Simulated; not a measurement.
**Li2O (111) on Al(111): work function and capacitance**

Aim: how a film of Li2O (111) changes the work function of Al(111), and how thick it looks to a field.

Calculated with an electronic-structure code; plane-wave DFT, PBE-D3(BJ), built-in PAW.

## Step 1: Set-up

The cell holds 16 atoms: 16 Al. Its edges and angles: a = 5.658 Å, b = 5.658 Å, c = 25.083 Å, α = 90.0°, β = 90.0°, γ = 120.0°. Vacuum lies along c.

## Step 2: The bare metal

The metal alone, strained to the film's lattice, gives the work function from which the change is counted. The dipole correction removes the false field that a one-sided slab makes across the periodic vacuum, so each face gets a flat vacuum level of its own.

Input file input.yaml:

```yaml
crystal:
  lattice:
    - [5.6583213099, 0.0, 0.0]
    - [-2.8291606562, 4.9002499864, 0.0]
    - [0.0, 0.0, 25.0833969984]
  atoms:
    - { symbol: Al, position: [0.0, 0.0, 0.358803076] }
    - { symbol: Al, position: [0.0, 0.5, 0.358803076] }
    - { symbol: Al, position: [0.5, 0.0, 0.358803076] }
    - { symbol: Al, position: [0.5, 0.5, 0.358803076] }
    - { symbol: Al, position: [0.33333333, 0.16666667, 0.4529343587] }
    - { symbol: Al, position: [0.33333333, 0.66666667, 0.4529343587] }
    - { symbol: Al, position: [0.83333333, 0.16666667, 0.4529343587] }
    - { symbol: Al, position: [0.83333333, 0.66666667, 0.4529343587] }
    - { symbol: Al, position: [0.16666667, 0.33333333, 0.5470656413] }
    - { symbol: Al, position: [0.16666667, 0.83333333, 0.5470656413] }
    - { symbol: Al, position: [0.66666667, 0.33333333, 0.5470656413] }
    - { symbol: Al, position: [0.66666667, 0.83333333, 0.5470656413] }
    - { symbol: Al, position: [0.0, 0.0, 0.641196924] }
    - { symbol: Al, position: [0.0, 0.5, 0.641196924] }
    - { symbol: Al, position: [0.5, 0.0, 0.641196924] }
    - { symbol: Al, position: [0.5, 0.5, 0.641196924] }
kpoints:
  mp_grid: { grid: [6, 6, 1] }
hamiltonian:
  xc: pbe
  dispersion: d3bj
scf:
  occupations: { method: fermi_dirac, width: 0.1 }
  convergence: { dr2_threshold: 1.0e-09 }
efield:
  axis: 3
  dipole_correction: true
  ramp_position: 0.97
  ramp_width: 0.06
relax:
  f_tol: 0.005
  max_steps: 90
  constraints: [{ sites: [0, 1, 2, 3, 4, 5, 6, 7] }]
output:
  write_potential: true
  write_density: true
  volumetric_format: npy
```

Command:

```console
dft run input.yaml --threads 4 --pin off --max-ram 8192MiB --backend cpu --events-out ev --progress --plain --runs-dir out
```

Numbers of over 12 decimals in the logs are rounded to 6 here.

The log of the run:

```text
Engine: dft, x86_64-unknown-linux-gnu
Pseudopotentials: kind: paw
Pseudopotential: Al, paw, valence charge 3, recommended cutoff 420 eV (normal), Al.paw
Functional definition: PBE
  parameter kappa = 0.804
  parameter beta = 0.066725
  exchange = pbe_x(kappa = kappa, mu = beta*pi^2/3)
  correlation = pbe_c(beta = beta)
Crystal: 16 atoms, lattice volume = 695.492 Å³
Basis set: ecut = 420 eV, 13619 PW (Γ), exchange–correlation on 80×80×360 points (8 copies of the dense FFT grid, shifted against one another)
Bands: 40, of which v1, the nominal top of the filled ones, is band 24 counted from 1 (23 counted from 0)
Symmetry: 24 space group operations
k-points: 7 of 36 (time reversal used)
Non-local potential: Al, projectors of the file, l = 0: 2, l = 1: 2, l = 2: 1
PAW form: soft (Blöchl's): semilocal exchange-correlation on the pseudo side does not see the compensation charge
PAW one-centre angular grid: Al, 110 points (default); XC on 64 Gauss nodes
Initial density: superposition of atomic densities (neutral atoms: chi_scale 0, normalization atom), corrected by the library's trained network
Initial wavefunctions: pseudopotential atomic-orbital guess
Functional: x = pbe(κ = 0.804, μ = 0.219515), c = pbe(β = 0.066725)
SCF iter   1: F=—  HF=-8601.326789 eV  |F-HF|=—  |Δ(HF+E_count)|=         —  Δρ=1.50e-3  dr2=2.23e-1  ethr=1.77e-3  p=0.000 e·Å  D=3.72e-14 V/Å  ΔV_dip=-0.00 eV  dr2_dipole=5.94e-7  V_vac-E_F(+/−)=4.00/4.00 eV  ⟨swp⟩=10.9  Hψ=1726  notcnv=0  defer=1
efield: sawtooth ramp at fractional position 0.9700 (set: `efield.ramp_position`, or a place that a band, a saddle search or an elastic batch's reference lends), width 0.0600; the density the first Hamiltonian is built on has a dipole p = 0.000 e·Å; the dipole correction subtracts the counter field D = 3.72e-14 V/Å, which shifts the + side's vacuum level by -0.00 eV against the − side's; the planar-averaged density in the ramp window peaks in size at 8.1e-6 e/Å³
preconditioner: auto → LDOS  [metal: Δε(μ)=0.049 eV  Ē_g=6.272 eV  σ=0.100 eV  W_gap=0.12  n_scr=66 (ndim 8)  ℏωp=9.8 eV  f_vac=0.517  D(μ)=7.59/eV (n_scr^D=40)  β→1.0]
SCF iter   2: F=—  HF=-8601.311012 eV  |F-HF|=—  |Δ(HF+E_count)|=   1.58e-2  Δρ=4.31e-4  dr2=2.14e-3  ethr=4.65e-4  p=-0.000 e·Å  D=-1.73e-5 V/Å  ΔV_dip=0.00 eV  dr2_dipole=4.42e-7  V_vac-E_F(+/−)=4.09/4.09 eV  ⟨swp⟩=2.6  Hψ=363  notcnv=0  defer=1
SCF iter   3: F=—  HF=-8601.311695 eV  |F-HF|=—  |Δ(HF+E_count)|=   6.83e-4  Δρ=1.30e-4  dr2=3.96e-4  ethr=4.45e-6  p=-0.000 e·Å  D=-5.68e-6 V/Å  ΔV_dip=0.00 eV  dr2_dipole=5.66e-9  V_vac-E_F(+/−)=4.09/4.09 eV  ⟨swp⟩=3.1  Hψ=587  notcnv=0  defer=1
SCF iter   4: F=—  HF=-8601.311719 eV  |F-HF|=—  |Δ(HF+E_count)|=   2.44e-5  Δρ=2.97e-5  dr2=2.18e-5  ethr=8.25e-7  p=-0.000 e·Å  D=-2.76e-6 V/Å  ΔV_dip=0.00 eV  dr2_dipole=1.22e-9  V_vac-E_F(+/−)=4.10/4.10 eV  ⟨swp⟩=3.0  Hψ=480  notcnv=0  defer=1
SCF iter   5: F=—  HF=-8601.311452 eV  |F-HF|=—  |Δ(HF+E_count)|=   2.67e-4  Δρ=7.97e-6  dr2=5.72e-7  ethr=4.54e-8  p=-0.000 e·Å  D=-1.04e-6 V/Å  ΔV_dip=0.00 eV  dr2_dipole=7.40e-11  V_vac-E_F(+/−)=4.10/4.10 eV  ⟨swp⟩=2.1  Hψ=423  notcnv=0  defer=1
SCF iter   6: F=—  HF=-8601.311462 eV  |F-HF|=—  |Δ(HF+E_count)|=   1.01e-5  Δρ=2.06e-6  dr2=6.42e-8  ethr=1.19e-9  p=-0.000 e·Å  D=-3.96e-7 V/Å  ΔV_dip=0.00 eV  dr2_dipole=4.77e-12  V_vac-E_F(+/−)=4.10/4.10 eV  ⟨swp⟩=2.1  Hψ=466  notcnv=0  defer=1
SCF iter   7: F=—  HF=-8601.311462 eV  |F-HF|=—  |Δ(HF+E_count)|=   1.10e-7  Δρ=3.05e-7  dr2=2.17e-9  ethr=1.34e-10  p=-0.000 e·Å  D=-6.10e-8 V/Å  ΔV_dip=0.00 eV  dr2_dipole=1.44e-13  V_vac-E_F(+/−)=4.10/4.10 eV  ⟨swp⟩=2.3  Hψ=444  notcnv=0  defer=1
SCF iter   8: F=-8601.311462 eV  HF=-8601.311462 eV  |F-HF|=1.24e-10  |Δ(HF+E_count)|=   2.73e-9  Δρ=3.91e-8  dr2=4.35e-11  ethr=2.08e-12  p=-0.000 e·Å  D=-2.47e-8 V/Å  ΔV_dip=0.00 eV  dr2_dipole=5.48e-14  V_vac-E_F(+/−)=4.10/4.10 eV  ⟨swp⟩=9.3  Hψ=1670  notcnv=0
SCF 1 converged in 8 iterations: F = -8601.311462 eV  dr2 = 4.35e-11
  greatest PAW one-centre occupation: 0.461 electrons in one spin orbital (limit 2), on the Al atom at site 3 (counted from 0), in its partial waves of l = 0
relax step   1: F+E_penalty+E_count = -8601.31146242 eV  Δ(F+E_penalty+E_count) = +0.000e0 eV  max|allowed force component| = 1.409e-1 eV/Å  Δτ_max = 0.0000 Å  (8 SCF iters, accepted)
Initial density: handed on by an earlier stage of this run
Initial wavefunctions: those handed on with the density
iter 1 solved again at ethr=1.06e-3 eV; its pass at ethr=3.10e-3 eV (dr2=5.08e-1 eV) is discarded
SCF iter   1: F=—  HF=-8601.393453 eV  |F-HF|=—  |Δ(HF+E_count)|=         —  Δρ=2.64e-3  dr2=5.13e-1  ethr=1.06e-3  p=-0.000 e·Å  D=-2.62e-8 V/Å  ΔV_dip=0.00 eV  dr2_dipole=4.36e-2  V_vac-E_F(+/−)=4.11/4.11 eV  ⟨swp⟩=1.3  Hψ=1337  notcnv=0  defer=2
efield: sawtooth ramp at fractional position 0.9700 (set: `efield.ramp_position`, or a place that a band, a saddle search or an elastic batch's reference lends), width 0.0600; the density the first Hamiltonian is built on has a dipole p = -0.000 e·Å; the dipole correction subtracts the counter field D = -2.62e-8 V/Å, which shifts the + side's vacuum level by +0.00 eV against the − side's; the planar-averaged density in the ramp window peaks in size at 2.2e-7 e/Å³
preconditioner: auto → LDOS  [metal: Δε(μ)=0.003 eV  Ē_g=6.346 eV  σ=0.100 eV  W_gap=0.01  n_scr=66 (ndim 8)  ℏωp=9.8 eV  f_vac=0.522  D(μ)=8.03/eV (n_scr^D=40)  β→1.0]
SCF iter   2: F=—  HF=-8601.350606 eV  |F-HF|=—  |Δ(HF+E_count)|=   4.28e-2  Δρ=8.11e-4  dr2=2.02e-2  ethr=1.06e-3  p=0.001 e·Å  D=2.79e-4 V/Å  ΔV_dip=-0.01 eV  dr2_dipole=4.51e-3  V_vac-E_F(+/−)=4.05/4.06 eV  ⟨swp⟩=2.4  Hψ=301  notcnv=0  defer=2
SCF iter   3: F=—  HF=-8601.352005 eV  |F-HF|=—  |Δ(HF+E_count)|=   1.40e-3  Δρ=2.42e-4  dr2=1.47e-3  ethr=4.21e-5  p=-0.000 e·Å  D=-1.95e-5 V/Å  ΔV_dip=0.00 eV  dr2_dipole=1.71e-5  V_vac-E_F(+/−)=4.04/4.04 eV  ⟨swp⟩=2.1  Hψ=384  notcnv=0  defer=2
SCF iter   4: F=—  HF=-8601.351966 eV  |F-HF|=—  |Δ(HF+E_count)|=   3.83e-5  Δρ=5.37e-5  dr2=7.56e-5  ethr=3.07e-6  p=-0.000 e·Å  D=-4.44e-5 V/Å  ΔV_dip=0.00 eV  dr2_dipole=1.13e-6  V_vac-E_F(+/−)=4.05/4.04 eV  ⟨swp⟩=2.9  Hψ=482  notcnv=0  defer=2
SCF iter   5: F=—  HF=-8601.351752 eV  |F-HF|=—  |Δ(HF+E_count)|=   2.14e-4  Δρ=1.60e-5  dr2=2.17e-6  ethr=1.58e-7  p=-0.001 e·Å  D=-1.59e-4 V/Å  ΔV_dip=0.00 eV  dr2_dipole=2.42e-7  V_vac-E_F(+/−)=4.05/4.04 eV  ⟨swp⟩=2.3  Hψ=434  notcnv=0  defer=2
[...]
SCF iter   6: F=—  HF=-8601.354226 eV  |F-HF|=—  |Δ(HF+E_count)|=   6.06e-8  Δρ=4.82e-7  dr2=7.25e-9  ethr=3.04e-10  p=-0.001 e·Å  D=-2.98e-4 V/Å  ΔV_dip=0.01 eV  dr2_dipole=8.76e-10  V_vac-E_F(+/−)=4.06/4.05 eV  ⟨swp⟩=2.7  Hψ=412  notcnv=0  defer=2
SCF iter   7: F=-8601.354226 eV  HF=-8601.354226 eV  |F-HF|=2.66e-10  |Δ(HF+E_count)|=   8.86e-9  Δρ=1.08e-7  dr2=2.65e-10  ethr=2.08e-12  p=-0.001 e·Å  D=-2.98e-4 V/Å  ΔV_dip=0.01 eV  dr2_dipole=3.77e-12  V_vac-E_F(+/−)=4.06/4.05 eV  ⟨swp⟩=9.0  Hψ=1615  notcnv=0
SCF 3 converged in 7 iterations: F = -8601.354226 eV  dr2 = 2.65e-10
relax step   3: F+E_penalty+E_count = -8601.35422560 eV  Δ(F+E_penalty+E_count) = -2.460e-3 eV  max|allowed force component| = 7.814e-3 eV/Å  Δτ_max = 0.0194 Å  (7 SCF iters, accepted)
SCF iter   1: F=—  HF=-8601.354422 eV  |F-HF|=—  |Δ(HF+E_count)|=         —  Δρ=6.78e-5  dr2=2.69e-4  ethr=1.05e-5  p=-0.001 e·Å  D=-2.98e-4 V/Å  ΔV_dip=0.01 eV  dr2_dipole=3.70e-8  V_vac-E_F(+/−)=4.06/4.05 eV  ⟨swp⟩=2.0  Hψ=590  notcnv=0  defer=2
efield: sawtooth ramp at fractional position 0.9700 (set: `efield.ramp_position`, or a place that a band, a saddle search or an elastic batch's reference lends), width 0.0600; the density the first Hamiltonian is built on has a dipole p = -0.001 e·Å; the dipole correction subtracts the counter field D = -2.98e-4 V/Å, which shifts the + side's vacuum level by +0.01 eV against the − side's; the planar-averaged density in the ramp window peaks in size at 1.0e-7 e/Å³
preconditioner: auto → LDOS  [metal: Δε(μ)=0.091 eV  Ē_g=6.317 eV  σ=0.100 eV  W_gap=0.22  n_scr=66 (ndim 8)  ℏωp=9.8 eV  f_vac=0.522  D(μ)=7.59/eV (n_scr^D=40)  β→1.0]
SCF iter   2: F=—  HF=-8601.354386 eV  |F-HF|=—  |Δ(HF+E_count)|=   3.56e-5  Δρ=3.39e-5  dr2=2.77e-5  ethr=5.61e-7  p=-0.001 e·Å  D=-3.12e-4 V/Å  ΔV_dip=0.01 eV  dr2_dipole=1.52e-6  V_vac-E_F(+/−)=4.06/4.05 eV  ⟨swp⟩=2.6  Hψ=504  notcnv=0  defer=2
SCF iter   3: F=—  HF=-8601.354262 eV  |F-HF|=—  |Δ(HF+E_count)|=   1.24e-4  Δρ=7.15e-6  dr2=1.81e-6  ethr=5.76e-8  p=-0.001 e·Å  D=-2.75e-4 V/Å  ΔV_dip=0.01 eV  dr2_dipole=2.88e-8  V_vac-E_F(+/−)=4.06/4.05 eV  ⟨swp⟩=2.4  Hψ=414  notcnv=0  defer=2
SCF iter   4: F=—  HF=-8601.354273 eV  |F-HF|=—  |Δ(HF+E_count)|=   1.06e-5  Δρ=1.82e-6  dr2=1.12e-7  ethr=3.76e-9  p=-0.001 e·Å  D=-2.72e-4 V/Å  ΔV_dip=0.01 eV  dr2_dipole=1.02e-9  V_vac-E_F(+/−)=4.06/4.05 eV  ⟨swp⟩=2.7  Hψ=491  notcnv=0  defer=2
SCF iter   5: F=—  HF=-8601.354273 eV  |F-HF|=—  |Δ(HF+E_count)|=   3.30e-8  Δρ=5.09e-7  dr2=5.39e-9  ethr=2.33e-10  p=-0.001 e·Å  D=-2.71e-4 V/Å  ΔV_dip=0.01 eV  dr2_dipole=6.96e-11  V_vac-E_F(+/−)=4.06/4.05 eV  ⟨swp⟩=2.4  Hψ=413  notcnv=0  defer=2
SCF iter   6: F=-8601.354273 eV  HF=-8601.354273 eV  |F-HF|=4.91e-10  |Δ(HF+E_count)|=   1.18e-8  Δρ=1.32e-7  dr2=2.14e-10  ethr=2.08e-12  p=-0.001 e·Å  D=-2.70e-4 V/Å  ΔV_dip=0.01 eV  dr2_dipole=1.65e-11  V_vac-E_F(+/−)=4.06/4.05 eV  ⟨swp⟩=9.4  Hψ=1691  notcnv=0
SCF 4 converged in 6 iterations: F = -8601.354273 eV  dr2 = 2.14e-10
relax step   4: F+E_penalty+E_count = -8601.35427285 eV  Δ(F+E_penalty+E_count) = -4.725e-5 eV  max|allowed force component| = 8.911e-4 eV/Å  Δτ_max = 0.0042 Å  (6 SCF iters, accepted)
NSCF: frozen V_eff on 7 k-points
the search or the solves at the SCF's close seem to have found levels that the self-consistency loop had missed (the run counts 1). By its estimate they hold under 1e-12 electrons; where the run keeps them, the occupations were computed again with them
WARN: The input density's exchange-correlation potential varies sharply where the density is thin. Do not read a vacuum level from v_tot or v_xc, or from such a field of the output density. On a cell that repeats whose density bears no net charge and no dipole along the vacuum's axis use v_es (v_loc + v_h of the components); under efield.dipole_correction with no amplitude use v_es + v_field, which holds any external [...]
SCF converged after 6 iterations
Free energy (F): -8601.354273 eV
Harris-Foulkes:  -8601.354273 eV  (|F-HF|=4.91e-10)
Internal energy: -8601.105884 eV  (E = F + TS)
E sigma→0 (E₀):  -8601.230078 eV
Entropy (-TS):   -0.248389 eV (-15.524 meV/atom)
Fermi energy:    0.535111 eV
Dipole field:    D = -0.000267 V/Å  (p = -0.001026 e·Å, saw-weighted, corrected)
Work function:   Φ+ = 4.0573 eV   Φ− = 4.0506 eV
Levels:          The Fermi level and band energies are counted from a zero that moves with the ramp; work functions are not
--- Per-component energies (eV) ---
  E_band       = -177.115051
  E_kinetic    = 355.798513
  E_local      = -12422.345332  (includes V_loc(G=0)·N_el)
  E_nonlocal   = 167.450719
  E_hartree    = 6117.899049
  E_xc         = -629.690456
  E_vxc        = -455.044662  (∫ρ·V_xc dr)
  E_paw        = -7477.555366  (= ΣΔE_a)
  E_vpaw       = -58.771823  (= ΣTr[D̂ρ^β])
  E_aug_tail   = -0.000034  (compensation charges beyond the density's cutoff)
  E_efield     = 0.000000  (sawtooth field / dipole correction)
  E_vefield    = -0.000654  (∫n·V_field dr)
  E_ewald      = 5291.505591
  E_disp       = -4.168568  (pairwise vdW)
  E_smearing   = -0.248389  (= −TS)
  E_closure    = 0.000000  (closes the sum)
  Σ components = -8601.354273   (vs F -8601.354273, Δ=0.00e0)
--- Forces (eV/Å), atoms counted from 1 ---
  atom   1  Al     0.00000000    -0.00000000     0.09415657
  atom   2  Al     0.00000000    -0.00000000     0.09415657
  atom   3  Al     0.00000000    -0.00000000     0.09415657
  atom   4  Al     0.00000000    -0.00000000     0.09415657
  atom   5  Al    -0.00000000    -0.00000000    -0.09384169
  atom   6  Al    -0.00000000    -0.00000000    -0.09384169
  atom   7  Al    -0.00000000    -0.00000000    -0.09384169
  atom   8  Al    -0.00000000    -0.00000000    -0.09384169
  atom   9  Al    -0.00000000     0.00000000     0.00057468
  atom  10  Al    -0.00000000     0.00000000     0.00057468
  atom  11  Al    -0.00000000     0.00000000     0.00057468
  atom  12  Al    -0.00000000     0.00000000     0.00057468
  atom  13  Al    -0.00000000     0.00000000    -0.00089113
  atom  14  Al     0.00000000     0.00000000    -0.00089113
  atom  15  Al    -0.00000000     0.00000000    -0.00089113
  atom  16  Al     0.00000000     0.00000000    -0.00089113
  max |Σ_I F_I| component: 6.26e-6 eV/Å
--- Band table (eV; the first three rows and the last of 7) ---
  k-point 0: bands = [... 20 lower, -1.4146, -1.4146, -1.4146, -0.0212, 0.4971, 0.4971, 0.4971, 0.6443, ... 12 higher]
  k-point 1: bands = [... 20 lower, -0.8438, -0.6333, -0.6333, -0.1349, -0.1349, 0.1381, 0.4020, 1.0849, ... 12 higher]
  k-point 2: bands = [... 20 lower, -0.3876, -0.3876, 0.2077, 0.6097, 0.8320, 0.8320, 1.2537, 1.4799, ... 12 higher]
  k-point 6: bands = [... 20 lower, -1.0456, -0.1147, -0.1123, 1.0069, 1.7390, 1.7390, 1.7390, 2.5497, ... 12 higher]
--- Relaxed structure (4 steps of the walk, 4 accepted, 0 SCFs on fresh bases) ---
  F+E_penalty+E_count = -8601.35427285 eV   max|allowed force component| = 8.911e-4 eV/Å
  atoms:
    - { symbol: Al, position: [0.0, 0.0, 0.358803076] }
    - { symbol: Al, position: [5.551115123125783e-17, 0.5, 0.358803076] }
    - { symbol: Al, position: [0.5, 0.0, 0.358803076] }
    - { symbol: Al, position: [0.5, 0.500000, 0.358803076] }
    - { symbol: Al, position: [0.333333, 0.166667, 0.452934] }
    - { symbol: Al, position: [0.333333, 0.666667, 0.452934] }
    - { symbol: Al, position: [0.833333, 0.166667, 0.452934] }
    - { symbol: Al, position: [0.833333, 0.666667, 0.452934] }
    - { symbol: Al, position: [0.166667, 0.333333, 0.543680] }
    - { symbol: Al, position: [0.166667, 0.833333, 0.543680] }
    - { symbol: Al, position: [0.666667, 0.333333, 0.543680] }
    - { symbol: Al, position: [0.666667, 0.833333, 0.543680] }
    - { symbol: Al, position: [-2.706240274767316e-18, 0, 0.636435] }
    - { symbol: Al, position: [5.551115123125783e-17, 0.5, 0.636435] }
    - { symbol: Al, position: [0.5, 0.0, 0.636435] }
    - { symbol: Al, position: [0.5, 0.500000, 0.636435] }
```

Elapsed: 52 s, on 4 threads of AMD EPYC (Zen 3), shared host; peak memory 0.98 GiB.

The steps of the relaxation:

```csv
step,energy less that of the first step (eV),largest force component (eV/Å)
1,0.0000,0.1409
2,-0.0403,0.0734
3,-0.0428,0.0078
4,-0.0428,0.0009
```

Forces are held to the 24 operations that the run works with; a distortion that breaks them can't arise in this run.

The atoms that moved most (Å):

```
atom     dx     dy      dz  length
Al13  0.000  0.000  -0.119   0.119
Al14  0.000  0.000  -0.119   0.119
Al15  0.000  0.000  -0.119   0.119
Al16  0.000  0.000  -0.119   0.119
 Al9  0.000  0.000  -0.085   0.085
Al10  0.000  0.000  -0.085   0.085
Al11  0.000  0.000  -0.085   0.085
Al12  0.000  0.000  -0.085   0.085
```

Final coordinates:

```cif
data_structure
_symmetry_space_group_name_H-M 'P 1'
_symmetry_Int_Tables_number 1
_cell_length_a 5.6583
_cell_length_b 5.6583
_cell_length_c 25.0834
_cell_angle_alpha 90.000
_cell_angle_beta 90.000
_cell_angle_gamma 120.000
_cell_volume 695.49
loop_
_atom_site_label
_atom_site_type_symbol
_atom_site_fract_x
_atom_site_fract_y
_atom_site_fract_z
_atom_site_occupancy
Al1 Al 0.00000 0.00000 0.35880 1
Al2 Al 0.00000 0.50000 0.35880 1
Al3 Al 0.50000 0.00000 0.35880 1
Al4 Al 0.50000 0.50000 0.35880 1
Al5 Al 0.33333 0.16667 0.45293 1
Al6 Al 0.33333 0.66667 0.45293 1
Al7 Al 0.83333 0.16667 0.45293 1
Al8 Al 0.83333 0.66667 0.45293 1
Al9 Al 0.16667 0.33333 0.54368 1
Al10 Al 0.16667 0.83333 0.54368 1
Al11 Al 0.66667 0.33333 0.54368 1
Al12 Al 0.66667 0.83333 0.54368 1
Al13 Al 0.00000 0.00000 0.63643 1
Al14 Al 0.00000 0.50000 0.63643 1
Al15 Al 0.50000 0.00000 0.63643 1
Al16 Al 0.50000 0.50000 0.63643 1
```

Numbers from this step:

```yaml
energy_at_zero_smearing: -8601.2301 eV
work_function_upper_face: 4.057 eV
dipole_along_the_normal: -0.001026 e·Å
```

Running mean over 2.361 and then 2.667 Å of the planar mean; the ramp of the sawtooth is left out. Electron's electrostatic potential energy less the Fermi level against z:

| z (Å) | electron's electrostatic potential energy less the Fermi level (eV) |
| --- | --- |
| 3.5 | 4.05 |
| 4.0 | 4.05 |
| 4.5 | 4.04 |
| 5.0 | 4.02 |
| 5.5 | 3.93 |
| 6.0 | 3.66 |
| 6.5 | 3.00 |
| 7.0 | 1.90 |
| 7.5 | 0.450 |
| 8.0 | -1.10 |
| 8.5 | -2.54 |
| 9.0 | -3.66 |
| 9.5 | -4.34 |
| 10.0 | -4.61 |
| 10.5 | -4.70 |
| 11.0 | -4.76 |
| 11.5 | -4.84 |
| 12.0 | -4.89 |
| 12.5 | -4.90 |
| 13.0 | -4.91 |
| 13.5 | -4.88 |
| 14.0 | -4.84 |
| 14.5 | -4.78 |
| 15.0 | -4.69 |
| 15.5 | -4.38 |
| 16.0 | -3.65 |
| 16.5 | -2.47 |
| 17.0 | -0.993 |
| 17.5 | 0.565 |
| 18.0 | 2.00 |
| 18.5 | 3.07 |
| 19.0 | 3.69 |
| 19.5 | 3.95 |
| 20.0 | 4.02 |
| 20.5 | 4.05 |
| 21.0 | 4.05 |
| 21.5 | 4.06 |
| 22.0 | 4.06 |

The relaxation took 4 steps and lowered the energy by 0.043 eV; the largest force on the free atoms ends at 8.9e-4 eV/Å.

The work function of the upper face is 4.06 eV.

[end of part 1 of 6]

[Logs are printed without paths, hosts, clocks, repeated set-up lines and the standing remarks that a program may print on its own settings, such as how far it seeks lower states.]

[Hosts, paths, dates, database ids (printed as entryN), source tags and the programs' standing remarks are cut or masked in the printed files.]

[Maps of the electrostatic potential energy from the program leave out the sawtooth potential of an applied field or a dipole correction, so their vacuum need not be flat; planar profiles and work functions include it.]
